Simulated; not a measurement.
# Sensitivity of the G0W0 gap of PbO (honeycomb monolayer)

A base run on PbO (honeycomb monolayer), then changed inputs.

Method: G0W0 on PBE, plane waves, PAW.

In doubt: GW ran without a cut-off Coulomb interaction for the vacuum (step 4), so the values of those runs are not to be relied on.

### 1. Starting point

The cell holds 2 atoms: 1 Pb and 1 O. Cell: a = 3.617 Å, b = 3.617 Å, c = 25.000 Å, α = 90.0°, β = 90.0°, γ = 120.0°. Vacuum lies along c.

As a file:

```cif
data_structure
_symmetry_space_group_name_H-M 'P 1'
_symmetry_Int_Tables_number 1
_cell_length_a 3.6169
_cell_length_b 3.6169
_cell_length_c 25.0000
_cell_angle_alpha 90.000
_cell_angle_beta 90.000
_cell_angle_gamma 120.000
_cell_volume 283.23
loop_
_atom_site_label
_atom_site_type_symbol
_atom_site_fract_x
_atom_site_fract_y
_atom_site_fract_z
_atom_site_occupancy
Pb1 Pb 0.33333 0.66667 0.48162 1
O2 O 0.66667 0.33333 0.51838 1
```

The structure was relaxed with PBE. The runs that relaxed it are not among those shown. Spin-orbit coupling is left out unless a step names it. The default PAW set here is soft_2. Its files were made with PBE. The Coulomb interaction is cut off across the vacuum.

### 2. The base run: 3×3×1 mesh, 175 empty bands, screening to 42 eV

G0W0 replaces the xc potential by the self-energy, built once from these orbitals. Only a window of levels is corrected, while the sums run over the empty bands that the input names.

File input.yaml:

```yaml
crystal:
  lattice:
    - [3.616875005, 0.0, 0.0]
    - [-1.8084375025, 3.1323056367, 0.0]
    - [0.0, 0.0, 25.0]
  atoms:
    - { symbol: Pb, position: [0.3333333333, 0.6666666667, 0.4816239087] }
    - { symbol: O, position: [0.6666666667, 0.3333333333, 0.5183760913] }
  periodic: [true, true, false]
kpoints:
  mp_grid: { grid: [3, 3, 1] }
hamiltonian:
  xc: pbe
scf:
  occupations: { method: fixed }
gw:
  n_empty_bands: 175
  ecut_chi: 42.0
  qp_bands: [v2, c2]
  qp_kpoints: band_edges
  screening: { model: contour_deformation }
```

On the command line:

```console
$ dft run input.yaml --threads 4 --pin off --max-ram 13824MiB --backend cpu --events-out ev --progress --plain --runs-dir out
```

Numbers of over 12 decimals in the logs are rounded to 6 here.

What it wrote:

```text
Engine: dft, aarch64-unknown-linux-gnu
Pseudopotentials: kind: paw
Pseudopotential: Pb, paw, valence charge 14, recommended cutoff 420 eV (normal), Pb.paw
Pseudopotential: O, paw, valence charge 6, recommended cutoff 420 eV (normal), O.paw
Functional definition: PBE
  parameter kappa = 0.804
  parameter beta = 0.066725
  exchange = pbe_x(kappa = kappa, mu = beta*pi^2/3)
  correlation = pbe_c(beta = beta)
Crystal: 2 atoms, lattice volume = 283.229 Å³
Basis set: ecut = 420 eV, 5507 PW (Γ)
Bands: 14, of which v1, the nominal top of the filled ones, is band 10 counted from 1 (9 counted from 0)
Symmetry: 6 space group operations
Space group: P3m1 (ITA 156), of the structure as read, at distance tolerance 6.6e-5 Å
k-points: 3 of 9 (time reversal used)
Non-local potential: Pb, projectors of the file, l = 0: 2, l = 1: 2, l = 2: 2, l = 3: 2
Non-local potential: O, projectors of the file, l = 0: 2, l = 1: 2, l = 2: 1
PAW form: soft (Blöchl's): semilocal exchange-correlation on the pseudo side does not see the compensation charge
PAW one-centre angular grid: Pb, 590 points (default); XC on 64 Gauss nodes
PAW one-centre angular grid: O, 110 points (default); XC on 64 Gauss nodes
Initial density: superposition of atomic densities (neutral atoms: chi_scale 0, normalization atom), corrected by the library's trained network
Initial wavefunctions: pseudopotential atomic-orbital guess
Functional: x = pbe(κ = 0.804, μ = 0.219515), c = pbe(β = 0.066725)
SCF iter   1: F=—  HF=-12472.840231 eV  |F-HF|=—  |Δ(HF+E_count)|=         —  Δρ=3.02e-3  dr2=4.83e-2  ethr=1.77e-3  ⟨swp⟩=5.7  Hψ=254  notcnv=0  defer=6
preconditioner: auto → none  [insulator: Δε(μ)=1.872 eV  Ē_g=15.725 eV  n_scr=12 (ndim 8)  ℏωp=9.9 eV  f_vac=0.801  ε∞_Penn≈1.4]
SCF iter   2: F=—  HF=-12472.864095 eV  |F-HF|=—  |Δ(HF+E_count)|=   2.39e-2  Δρ=5.96e-3  dr2=2.06e-1  ethr=2.42e-4  ⟨swp⟩=3.7  Hψ=114  notcnv=0  defer=6  recentre
SCF iter   3: F=—  HF=-12472.835281 eV  |F-HF|=—  |Δ(HF+E_count)|=   2.88e-2  Δρ=1.21e-3  dr2=4.47e-3  ethr=2.42e-4  ⟨swp⟩=4.3  Hψ=98  notcnv=0  defer=6
SCF iter   4: F=—  HF=-12472.835304 eV  |F-HF|=—  |Δ(HF+E_count)|=   2.33e-5  Δρ=3.37e-4  dr2=3.34e-4  ethr=2.23e-5  ⟨swp⟩=3.0  Hψ=96  notcnv=0  defer=6
SCF iter   5: F=—  HF=-12472.835366 eV  |F-HF|=—  |Δ(HF+E_count)|=   6.17e-5  Δρ=6.09e-5  dr2=1.95e-5  ethr=1.67e-6  ⟨swp⟩=3.3  Hψ=82  notcnv=0  defer=6
SCF iter   6: F=—  HF=-12472.835372 eV  |F-HF|=—  |Δ(HF+E_count)|=   6.08e-6  Δρ=2.36e-5  dr2=2.99e-6  ethr=9.75e-8  ⟨swp⟩=3.3  Hψ=87  notcnv=0  defer=6
SCF iter   7: F=—  HF=-12472.835372 eV  |F-HF|=—  |Δ(HF+E_count)|=   3.65e-7  Δρ=7.32e-6  dr2=2.36e-7  ethr=1.49e-8  ⟨swp⟩=2.7  Hψ=66  notcnv=0  defer=6
SCF iter   8: F=-12472.835372 eV  HF=-12472.835372 eV  |F-HF|=5.95e-9  |Δ(HF+E_count)|=   7.80e-8  Δρ=1.46e-6  dr2=4.23e-9  ethr=5.00e-10  ⟨swp⟩=15.7  Hψ=271  notcnv=0
SCF 1 converged in 8 iterations: F = -12472.835372 eV  dr2 = 4.23e-9
[...]
NSCF: frozen V_eff on 3 k-points
G₀W₀ screening: q 1/3
[... further progress lines ...]
NSCF: frozen V_eff on 1 k-points
SCF converged after 8 iterations
Free energy (F): -12472.835372 eV
Harris-Foulkes:  -12472.835372 eV  (|F-HF|=5.95e-9)
Internal energy: -12472.835372 eV  (E = F + TS)
E sigma→0 (E₀):  -12472.835372 eV
Fermi energy:    -5.750269 eV
--- Per-component energies (eV) ---
  E_band       = -324.401665
  E_kinetic    = 461.857075
  E_local      = -18950.139444  (includes V_loc(G=0)·N_el)
  E_nonlocal   = 398.772730
  E_hartree    = 9180.471871
  E_xc         = -293.519385
  E_vxc        = -225.130981  (∫ρ·V_xc dr)
  E_paw        = -10563.814140  (= ΣΔE_a)
  E_vpaw       = -370.709019  (= ΣTr[D̂ρ^β])
  E_aug_tail   = 0.002393  (compensation charges beyond the density's cutoff)
  E_ewald      = 7293.533528
  E_smearing   = -0.000000  (= −TS)
  E_closure    = 0.000000  (closes the sum)
  Σ components = -12472.835372   (vs F -12472.835372, Δ=0.00e0)
--- Band table (eV) ---
  k-point 0: bands = [... 6 lower, -12.2869, -6.9837, -6.9837, -6.1696, -4.0153, -1.3875 (-1.4461°), -0.4406, 0.8826]
  k-point 1: bands = [... 6 lower, -12.4583, -8.0660, -7.6014, -5.7503, -2.7152, -1.3624 (-1.3624°), 0.3137, 1.2033]
  k-point 2: bands = [... 6 lower, -12.5900, -9.0488, -7.2434, -5.8561, -2.0293, -1.1558, -0.2385, 2.8032]
  ° read free of the cell's end (the report's vacuum.weakly_bound_levels)
--- G₀W₀: contour deformation, 6 samples at zero and on the imaginary axis and 1 off it, 9 q-points, 175 empty bands' worth ---
  eigenvalues of the whole cell's RPA ε∞ on this k-mesh (on a slab, of 1 + 4πα/V) = 1.1139, 2.0374, 2.0374; static W/v taken at q = 0 is 0.648073
  gw.qp_kpoints: band_edges: 3 of 3 stored k-points solved, in 1 pass; an edge of the gap read off the rows below is read off those points alone
  `?` marks the rows in doubt; gw_qp.tsv's column doubts and the gw_qp event give each row's grounds
    ik  band        ε_KS         Σx   Σc(E_QP)       V_xc       Z   E_QP_lin       E_QP  E_QP is
     0     9     -6.9837   -25.1957     4.5030   -20.3506  0.6780    -7.3337    -7.3258  root
     0    10     -6.1696   -22.8884     4.2229   -18.1520  0.6842    -6.6954    -6.6830  root
     0    11     -4.0153    -6.0595    -2.4381    -9.1255  0.7904    -3.3770    -3.3874  root
     0    12     -1.3875    -0.9631    -0.8392    -1.9083  0.9037    -1.2812    -1.2814  root
     1     9     -7.6014   -24.1415     4.5300   -19.2070  0.7266    -8.0331    -8.0059  root
     1    10     -5.7503   -22.6787     3.6996   -18.5356  0.7006    -6.2009    -6.1937  root
     1    11     -2.7152    -7.8574    -2.8422   -11.5477  0.7658    -1.8630    -1.8671  root
     1    12     -1.3624    -7.8713    -2.6828   -11.4577  0.7299    -0.4880    -0.4588  root
     2     9     -7.2434   -23.7821     5.0300   -18.1997  0.5826    -7.6988    -7.7959  root ?
     2    10     -5.8561   -20.3363     2.6291   -17.2671  0.7237    -6.3027    -6.2961  root
     2    11     -2.0293    -9.7800    -2.7370   -13.4122  0.7437    -1.0773    -1.1340  root
     2    12     -1.1558    -8.3234    -2.8735   -12.0959  0.6535    -0.3889    -0.2568  root ?
```

The job ended after 12 s (4 threads of Arm Neoverse V1, shared host; peak memory 1.1 GiB).

Reading the cycles: dr2 is the Hartree energy of the density residual (eV), the measure of convergence; HF is the Harris–Foulkes estimate of the energy, which meets the free energy F at convergence.

Numbers from this step:

```yaml
bands_summed: 185
plane_waves_in_the_screening_matrix: 153
q_points_in_the_mesh: 9
g0w0_gap_on_the_mesh: 2.806 eV
k_of_the_valence_top: 0, 0.3333, 0
k_of_the_conduction_bottom: 0, 0, 0
starting_gap_on_the_mesh: 1.735 eV
z_at_the_valence_top: 0.7006
z_at_the_conduction_bottom: 0.7904
least_direct_g0w0_gap_on_the_computed_points: 3.296 eV
```

The gap on the mesh goes from 1.73 eV to 2.81 eV, a correction of +1.07 eV. Between the two edge states, bare exchange in place of the xc potential would open the gap by 7.21 eV, and correlation takes back 6.14 eV.

### 3. Variant: taller cell

The cell differs from the one that the last finished run ended in (c 25.000 → 37.000 Å).

File input.yaml:

```yaml
crystal:
  lattice:
    - [3.616875005, 0.0, 0.0]
    - [-1.8084375025, 3.1323056367, 0.0]
    - [0.0, 0.0, 37.0]
  atoms:
    - { symbol: Pb, position: [0.3333333333, 0.6666666667, 0.4875837221] }
    - { symbol: O, position: [0.6666666667, 0.3333333333, 0.5124162779] }
  periodic: [true, true, false]
kpoints:
  mp_grid: { grid: [3, 3, 1] }
hamiltonian:
  xc: pbe
scf:
  occupations: { method: fixed }
gw:
  n_empty_bands: 259
  ecut_chi: 42.0
  qp_bands: [v2, c2]
  qp_kpoints: band_edges
  screening: { model: contour_deformation }
```

What it wrote:

```text
[...]
Crystal: 2 atoms, lattice volume = 419.179 Å³
Basis set: ecut = 420 eV, 8079 PW (Γ)
Bands: 14, of which v1, the nominal top of the filled ones, is band 10 counted from 1 (9 counted from 0)
[... 1 set-up line as in the run before ...]
[...]
k-points: 3 of 9 (time reversal used)
[...]
SCF iter   1: F=—  HF=-12472.840674 eV  |F-HF|=—  |Δ(HF+E_count)|=         —  Δρ=2.47e-3  dr2=4.77e-2  ethr=1.77e-3  ⟨swp⟩=5.7  Hψ=249  notcnv=0  defer=6
[...]
SCF iter   7: F=-12472.835263 eV  HF=-12472.835262 eV  |F-HF|=1.88e-8  |Δ(HF+E_count)|=   4.08e-8  Δρ=3.09e-6  dr2=2.54e-8  ethr=5.00e-10  ⟨swp⟩=17.3  Hψ=394  notcnv=0
SCF 1 converged in 7 iterations: F = -12472.835263 eV  dr2 = 2.54e-8
[...]
NSCF: frozen V_eff on 3 k-points
G₀W₀ screening: q 1/3
[... further progress lines ...]
[...]
SCF converged after 7 iterations
Free energy (F): -12472.835263 eV
[...]
Internal energy: -12472.835263 eV  (E = F + TS)
E sigma→0 (E₀):  -12472.835263 eV
Fermi energy:    -5.750396 eV
[...]
--- Band table (eV) ---
  k-point 0: bands = [... 6 lower, -12.2870, -6.9838, -6.9838, -6.1696, -4.0156, -1.4450 (-1.4556°?), -1.0760, -0.4131]
  k-point 1: bands = [... 6 lower, -12.4584, -8.0661, -7.6015, -5.7504, -2.7154, -1.3627 (-1.3626°), 0.2597, 0.6158]
  k-point 2: bands = [... 6 lower, -12.5901, -9.0490, -7.2437, -5.8562, -2.0295, -1.1560, -0.2387, 2.8022]
  ° read free of the cell's end (the report's vacuum.weakly_bound_levels)
  °? not known for the slab's own: over its row's bound_up_to_ev there, or no deeper under its free states than its continued_xc_part_ev in size
[...]
0     9     -6.9838   -25.1957     4.4994   -20.3504  0.6782    -7.3379    -7.3297  root
     0    10     -6.1696   -22.8883     4.2199   -18.1517  0.6844    -6.6989    -6.6864  root
     0    11     -4.0156    -6.0590    -2.4411    -9.1251  0.7904    -3.3803    -3.3906  root
     0    12     -1.4450    -0.6731    -0.6381    -1.3555  0.9239    -1.4007    -1.4007  root
     1     9     -7.6015   -24.1417     4.5266   -19.2071  0.7272    -8.0374    -8.0096  root
     1    10     -5.7504   -22.6788     3.6967   -18.5356  0.7007    -6.2041    -6.1968  root
     1    11     -2.7154    -7.8572    -2.8447   -11.5475  0.7658    -1.8658    -1.8698  root
     1    12     -1.3627    -7.8704    -2.6859   -11.4567  0.7300    -0.4916    -0.4622  root
     2     9     -7.2437   -23.7826     5.0277   -18.2003  0.5831    -7.7021    -7.7984  root ?
     2    10     -5.8562   -20.3364     2.6273   -17.2673  0.7238    -6.3048    -6.2980  root
     2    11     -2.0295    -9.7800    -2.7390   -13.4123  0.7438    -1.0800    -1.1362  root
     2    12     -1.1560    -8.3230    -2.8754   -12.0955  0.6535    -0.3909    -0.2589  root ?
```

Run time: 30 s. Hardware: 4 threads; peak memory 1.9 GiB.

The G0W0 gap on the mesh is 2.806 eV.

Against the base:

| setting | base | variant |
| --- | --- | --- |
| empty bands | 175 | 259 |
| cell height (Å) | 25.0 | 37.0 |

| quantity | variant | base |
| --- | --- | --- |
| starting gap on the mesh | 1.735 | 1.735 |
| G0W0 gap on the mesh | 2.806 | 2.806 |
| least direct G0W0 gap on the computed points | 3.296 | 3.296 |
| Z at the valence top | 0.701 | 0.701 |
| Z at the conduction bottom | 0.790 | 0.790 |

### 4. Variant: repeated sheets, Coulomb interaction not cut

The cell differs from the one that the last finished run ended in (c 37.000 → 24.900 Å).

File input.yaml:

```yaml
crystal:
  lattice:
    - [3.616875005, 0.0, 0.0]
    - [-1.8084375025, 3.1323056367, 0.0]
    - [0.0, 0.0, 24.9]
  atoms:
    - { symbol: Pb, position: [0.3333333333, 0.6666666667, 0.4815501092] }
    - { symbol: O, position: [0.6666666667, 0.3333333333, 0.5184498908] }
  periodic: [true, true, true]
kpoints:
  mp_grid: { grid: [3, 3, 1] }
hamiltonian:
  xc: pbe
scf:
  occupations: { method: fixed }
gw:
  n_empty_bands: 174
  ecut_chi: 42.0
  qp_bands: [v2, c2]
  qp_kpoints: band_edges
  screening: { model: contour_deformation }
```

What it wrote:

```text
[...]
Crystal: 2 atoms, lattice volume = 282.096 Å³
Basis set: ecut = 420 eV, 5471 PW (Γ)
Bands: 14, of which v1, the nominal top of the filled ones, is band 10 counted from 1 (9 counted from 0)
[... 1 set-up line as in the run before ...]
[...]
k-points: 3 of 9 (time reversal used)
[...]
SCF iter   1: F=—  HF=-12472.860760 eV  |F-HF|=—  |Δ(HF+E_count)|=         —  Δρ=3.79e-3  dr2=9.99e-2  ethr=1.77e-3  ⟨swp⟩=5.3  Hψ=228  notcnv=0  defer=5
[...]
SCF iter   8: F=-12472.846172 eV  HF=-12472.846172 eV  |F-HF|=3.50e-9  |Δ(HF+E_count)|=   8.21e-8  Δρ=1.58e-6  dr2=1.18e-8  ethr=5.00e-10  ⟨swp⟩=10.7  Hψ=281  notcnv=0
SCF 1 converged in 8 iterations: F = -12472.846172 eV  dr2 = 1.18e-8
[...]
G₀W₀ screening: q 1/3
[... further progress lines ...]
[...]
SCF converged after 8 iterations
Free energy (F): -12472.846172 eV
[...]
Internal energy: -12472.846172 eV  (E = F + TS)
E sigma→0 (E₀):  -12472.846172 eV
Fermi energy:    -3.803184 eV
[...]
--- Band table (eV) ---
  k-point 0: bands = [... 6 lower, -10.3301, -5.0398, -5.0398, -4.2383, -2.0126, 0.9662, 1.8713, 2.3545]
  k-point 1: bands = [... 6 lower, -10.5072, -6.1210, -5.6572, -3.8032, -0.7495, 0.6375, 2.6303, 3.5313]
  k-point 2: bands = [... 6 lower, -10.6408, -7.1037, -5.3047, -3.9007, -0.0623, 0.8173, 1.7260, 4.9084]
[...]
0     9     -5.0398   -25.2141     4.5502   -20.3503  0.6773    -5.3590    -5.3534  root
     0    10     -4.2383   -22.8653     4.2617   -18.1072  0.6833    -4.7460    -4.7347  root
     0    11     -2.0126    -6.1757    -2.4977    -9.3165  0.7865    -1.3586    -1.3695  root
     0    12      0.9662    -1.2840    -1.1026    -2.5262  0.8803     1.1057     1.1059  root
     1     9     -5.6572   -24.1646     4.5796   -19.2078  0.7046    -6.0431    -6.0344  root
     1    10     -3.8032   -22.7232     3.7478   -18.5456  0.6994    -4.2396    -4.2329  root
     1    11     -0.7495    -7.8474    -2.8891   -11.5803  0.7661     0.1011     0.0942  root
     1    12      0.6375    -8.1028    -2.7758   -11.8072  0.7266     1.5408     1.5662  root
     2     9     -5.3047   -23.8175     5.0778   -18.2021  0.5977    -5.7615    -5.8424  root ?
     2    10     -3.9007   -20.4014     2.6886   -17.2852  0.7221    -4.3345    -4.3283  root
     2    11     -0.0623    -9.7838    -2.7657   -13.4448  0.7419     0.8815     0.8331  root
     2    12      0.8173    -8.3331    -2.9169   -12.1434  0.6732     1.6086     1.7107  root ?
```

It took 9.8 s on 4 threads; peak memory 1 GiB; 35 s of CPU time.

Against the base:

| setting | base | variant |
| --- | --- | --- |
| empty bands | 175 | 174 |
| cell height (Å) | 25.0 | 24.9 |
| Coulomb cut-off | across the vacuum | none |

| quantity | variant | base |
| --- | --- | --- |
| starting gap on the mesh | 1.791 | 1.735 |
| G0W0 gap on the mesh | 2.863 | 2.806 |
| least direct G0W0 gap on the computed points | 3.365 | 3.296 |
| Z at the valence top | 0.699 | 0.701 |
| Z at the conduction bottom | 0.787 | 0.790 |

### 5. Summary of results

| Quantity | Value |
| --- | --- |
| base | 2.81 eV, 12 s |
| taller cell | 2.81 eV, 30 s |
| repeated sheets, Coulomb interaction not cut | 2.86 eV, 9.8 s |

What this shows: Taller cell: the gap moves by −0.0001 eV and the time by a factor of 2.5. The variant differs from the base in empty bands and cell height together, so the change can't be laid to one of them. Repeated sheets, Coulomb interaction not cut: the gap moves by +0.06 eV; such settings are too crude to quote. The variant differs from the base in empty bands, cell height and Coulomb cut-off together, so the change can't be laid to one of them. All runs here use a coarse mesh and modest cutoffs; they test settings and are not final values. Mesh or cutoff lie under what a gap needs, so these runs test behaviour and cost; their gaps are not to be quoted. The mesh in the plane is coarse for a sheet; gap and any exciton binding can still move on denser ones. The many-body steps are scalar-relativistic: spin-orbit coupling is not in them.

[Paths, hosts, dates, memory and timing lines, banners, echoed tables and standing remarks are left out of the program output.]

[Logs are printed without paths, hosts, clocks, repeated set-up lines and the standing remarks that a program may print on its own settings, such as how far it seeks lower states.]

[Runs of the session that timed out or met a known fault of the program may be left out.]

[Cells called generated may have been cut or substituted from an entry of the Crystallography Open Database or the Materials Project.]

[Hosts, paths, dates, database ids (printed as entryN), source tags and the programs' standing remarks are cut or masked in the printed files.]
